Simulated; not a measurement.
# CdSe/CdS: band offsets and transmission through a thin layer, part 3 of 3

Is the second crystal in CdSe/CdS a barrier for electrons, for holes, or both? The lead is CdSe zinc blende(001) and the layer set into it CdS zinc blende(001), on a common net of side 4.384 Å (+0.0 % and +4.4 % against typed lattice constants near PBE's). Layer spacings come from each crystal relaxed along the normal on that net, and the joins take bond lengths estimated from both crystals. The first steps treat the bulk crystals alone. A measured valence offset exists (0.42 eV, CdSe higher) and is compared at the end.

PBE DFT, plane waves, PAW files (the session's first sound run).

So far. Step 12 (Band offsets): The valence offset is -0.24 eV. Inside the windows the averaged potential varies by 0.0023 eV at most, within the program's limit of 0.03 eV. By hand: the valence edge lies +0.347 eV from the mean potential in the first crystal and +0.910 eV in the second, and the means differ by -0.801 eV across the join, so the offset is (+0.910) − (+0.347) + (-0.801) = -0.239 eV. Step 14 (Relaxation): The largest force component on a free atom ends at 0.0065 eV/Å.

## Step 15: T(E) with relaxed joins, stack CdSe 12 / CdS 10, barrier thickness 13.74 Å (continued)

One spin. Transmission, mean over the listed wavevectors against energy, zero at the Fermi level:

```tsv
energy (eV)	transmission, mean over the listed wavevectors
-1.75	2.25
-1.60	2.34
-1.45	2.82
-1.35	3.00
-1.20	2.63
-1.05	2.42
-0.90	2.92
-0.80	2.33
-0.65	1.10
-0.50	0.895
-0.35	0.746
-0.25	0
-0.10	0
0.00	0
0.05	0
0.20	0
0.30	0.686
0.45	0.830
0.60	0.887
0.75	0.930
0.85	0.953
1.00	0.979
1.15	0.994
1.30	1.000
1.40	1.000
1.55	0.996
1.70	0.992
1.85	0.990
1.95	0.991
2.10	0.993
2.25	0.997
```

At the listed wavevectors the lead's channels close after -0.30 eV and open again at +0.25 eV (grid energies). At +0.45 eV, 0.2 eV over the upper of these grid energies, the mean transmission is 0.83, and at -0.50 eV it is 0.90. In the worse lead the potential repeats within 1.1 meV, which the program lets pass.

## Step 16: Band offsets on the relaxed joins

This step: Band offsets by the line-up of averaged potentials, PBE DFT, plane waves, PAW files.

The spacings at the joins set the interface dipole, so the alignment is repeated on the relaxed stack.

align.yaml reads:

```yaml
offset:
  left: { bulk: { run: CdSe.run }, window: [5.44, 11.629], period: 3.0946 }
  right: { bulk: { run: CdS.run }, window: [22.508, 27.09], period: 2.7597 }
  interface: { run: relaxed.run, axis: 3 }
```

Started as:

```sh
$ dft align-bands align.yaml -- --threads 4 --pin off
```

It took 0.3 s on 4 threads of Arm Neoverse V1, shared host.

Numbers from this step:

* valence-band offset: -0.1478 eV
* conduction-band offset: 0.1613 eV
* line-up of the mean potentials: -0.7107 eV
* climb of the potential across the left window: -0.001265 eV
* climb of the potential across the right window: 1.70e-4 eV

The valence offset is -0.15 eV. Inside the windows the averaged potential varies by 0.0013 eV at most, within the program's limit of 0.03 eV. By hand: the valence edge lies +0.347 eV from the mean potential in the first crystal and +0.910 eV in the second, and the means differ by -0.711 eV across the join, so the offset is (+0.910) − (+0.347) + (-0.711) = -0.148 eV.

## Step 17: A repeat with changed settings

This step: PBE DFT, plane waves, PAW files; ballistic transmission by layer matching, the first crystal as both leads; changed: output.transmission.e_range = [-5, 2], output.transmission.de = 0.1, output.transmission.temperature = 400.0.

System of this step: CdSe (12) / CdS (2). The cell holds 14 atoms: 7 Cd, 6 Se and 1 S. Cell: a = 4.384 Å, b = 4.384 Å, c = 21.546 Å, α = 84.2°, β = 84.2°, γ = 90.0°. Regions: 0: CdSe, 12 atoms (6 Cd and 6 Se); 1: CdS, 2 atoms (1 Cd and 1 S). The structure's axis is c.

This run repeats an earlier one, its twin (the barrier run, CdSe 12 / CdS 2), with three settings changed (output.transmission.e_range, output.transmission.de, output.transmission.temperature; files written aside). It is meant to test what the energy window and step decide and how the leads' temperature enters. Where the input is shown as a difference, that is against the step before, not the twin.

input.yaml reads:

```yaml
crystal:
  lattice:
    - [4.384, 0.0, 0.0]
    - [0.0, 4.384, 0.0]
    - [2.192, 2.192, 21.3222197147]
  atoms:
    - { symbol: Cd, position: [0.0, 0.0, 0.0] }
    - { symbol: Se, position: [0.4637157062, -0.0362842938, 0.0725685876] }
    - { symbol: Cd, position: [0.4274314124, 0.4274314124, 0.1451371753] }
    - { symbol: Se, position: [-0.1088528814, 0.3911471186, 0.2177057629] }
    - { symbol: Cd, position: [-0.1451371753, -0.1451371753, 0.2902743505] }
    - { symbol: Se, position: [0.3185785309, -0.1814214691, 0.3628429381] }
    - { symbol: Cd, position: [0.2822942371, 0.2822942371, 0.4354115258] }
    - { symbol: Se, position: [-0.2539900567, 0.2460099433, 0.5079801134] }
    - { symbol: Cd, position: [-0.2902743505, -0.2902743505, 0.580548701] }
    - { symbol: Se, position: [0.1734413557, -0.3265586443, 0.6531172887] }
    - { symbol: Cd, position: [0.1371570619, 0.1371570619, 0.7256858763] }
    - { symbol: Se, position: [-0.399127232, 0.100872768, 0.7982544639] }
    - { symbol: Cd, position: [-0.436559178, -0.436559178, 0.8731183559] }
    - { symbol: S, position: [0.0310836724, -0.4689163276, 0.9378326552] }
kpoints:
  mp_grid: { grid: [6, 6, 1] }
scf:
  occupations: { method: fermi_dirac, width: 0.02585 }
  max_iter: 120
hamiltonian:
  xc: pbe
output:
  eigenvalues: true
  transmission:
    leads: [[5, 7]]
    kpoints: [[0.0, 0.0]]
    e_range: [-5, 2]
    de: 0.1
    temperature: 400.0
  write_potential: true
  write_density: true
  volumetric_format: npy
```

Started as:

```sh
$ dft run input.yaml --threads 4 --pin off --max-ram 10240MiB --backend cpu --events-out ev --progress --plain --runs-dir out
```

Wall time 47 s (4 threads); peak memory 1.8 GiB.

This step gave:

| Property | Result |
| --- | --- |
| free energy | -91506.5425 eV |
| Fermi energy | 6.909 eV |
| potential step in the lower lead | 6.1 meV |

One spin. Transmission, mean over the listed wavevectors against energy, zero at the Fermi level:

```tsv
energy (eV)	transmission, mean over the listed wavevectors
-5.00	0
-4.80	0
-4.60	0
-4.40	0
-4.20	0
-4.10	0
-3.90	0.905
-3.70	0.964
-3.50	0.982
-3.30	0.990
-3.10	0.994
-2.90	0.997
-2.70	0.998
-2.50	0.999
-2.40	1.000
-2.20	1.000
-2.00	1.000
-1.80	1.55
-1.60	1.95
-1.40	2.15
-1.20	2.27
-1.00	2.34
-0.80	2.37
-0.60	2.35
-0.50	2.30
-0.30	1.75
-0.10	0
0.00	0
0.10	0
0.30	0.998
0.50	0.998
0.70	0.998
0.90	0.998
1.10	0.998
1.20	0.998
1.40	0.998
1.60	0.999
1.80	0.999
2.00	0.999
```

The mean transmission between -1.75 and +2.00 eV (each run's own grid, so a coarse step samples sharp features differently) is 1.34 against 1.35 in the twin: no change within 1 %.

## Step 18: Results

```json
{
  "valence-band offset (barrier less lead)": "-0.239 eV",
  "conduction-band offset (barrier less lead)": "0.0706 eV",
  "valence-band offset, relaxed joins": "-0.148 eV",
  "conduction-band offset, relaxed joins": "0.161 eV"
}
```

**Reading.** On joins as laid the valence offset is -0.24 eV and the conduction offset +0.07 eV. The second crystal's gap straddles the lead's (type I), so it is a barrier for electrons and for holes. The offsets join the lowest edges, whatever their valley, so carriers of one wavevector can meet a higher barrier. On relaxed joins the offsets are -0.15 and +0.16 eV, of the same type. Experiment puts the valence edge of CdSe 0.42 eV above that of CdS (optical data on thin nanoplatelets, through their offsets to CdTe; On the Rational Design of Core/(Multi)-Crown Type-II Heteronanoplatelets, 2023). This run gives +0.15 eV, 0.27 eV under it. Strain and layer thickness needn't match the sample's. A semilocal functional narrows gaps, and that error enters the offsets. The transmission is the mean over the listed wavevectors alone, without spin-orbit coupling.

[Logs are printed without paths, hosts, clocks, repeated set-up lines and the standing remarks that a program may print on its own settings, such as how far it seeks lower states.]

[Hosts, paths, dates, database ids (printed as entryN), source tags and the programs' standing remarks are cut or masked in the printed files.]
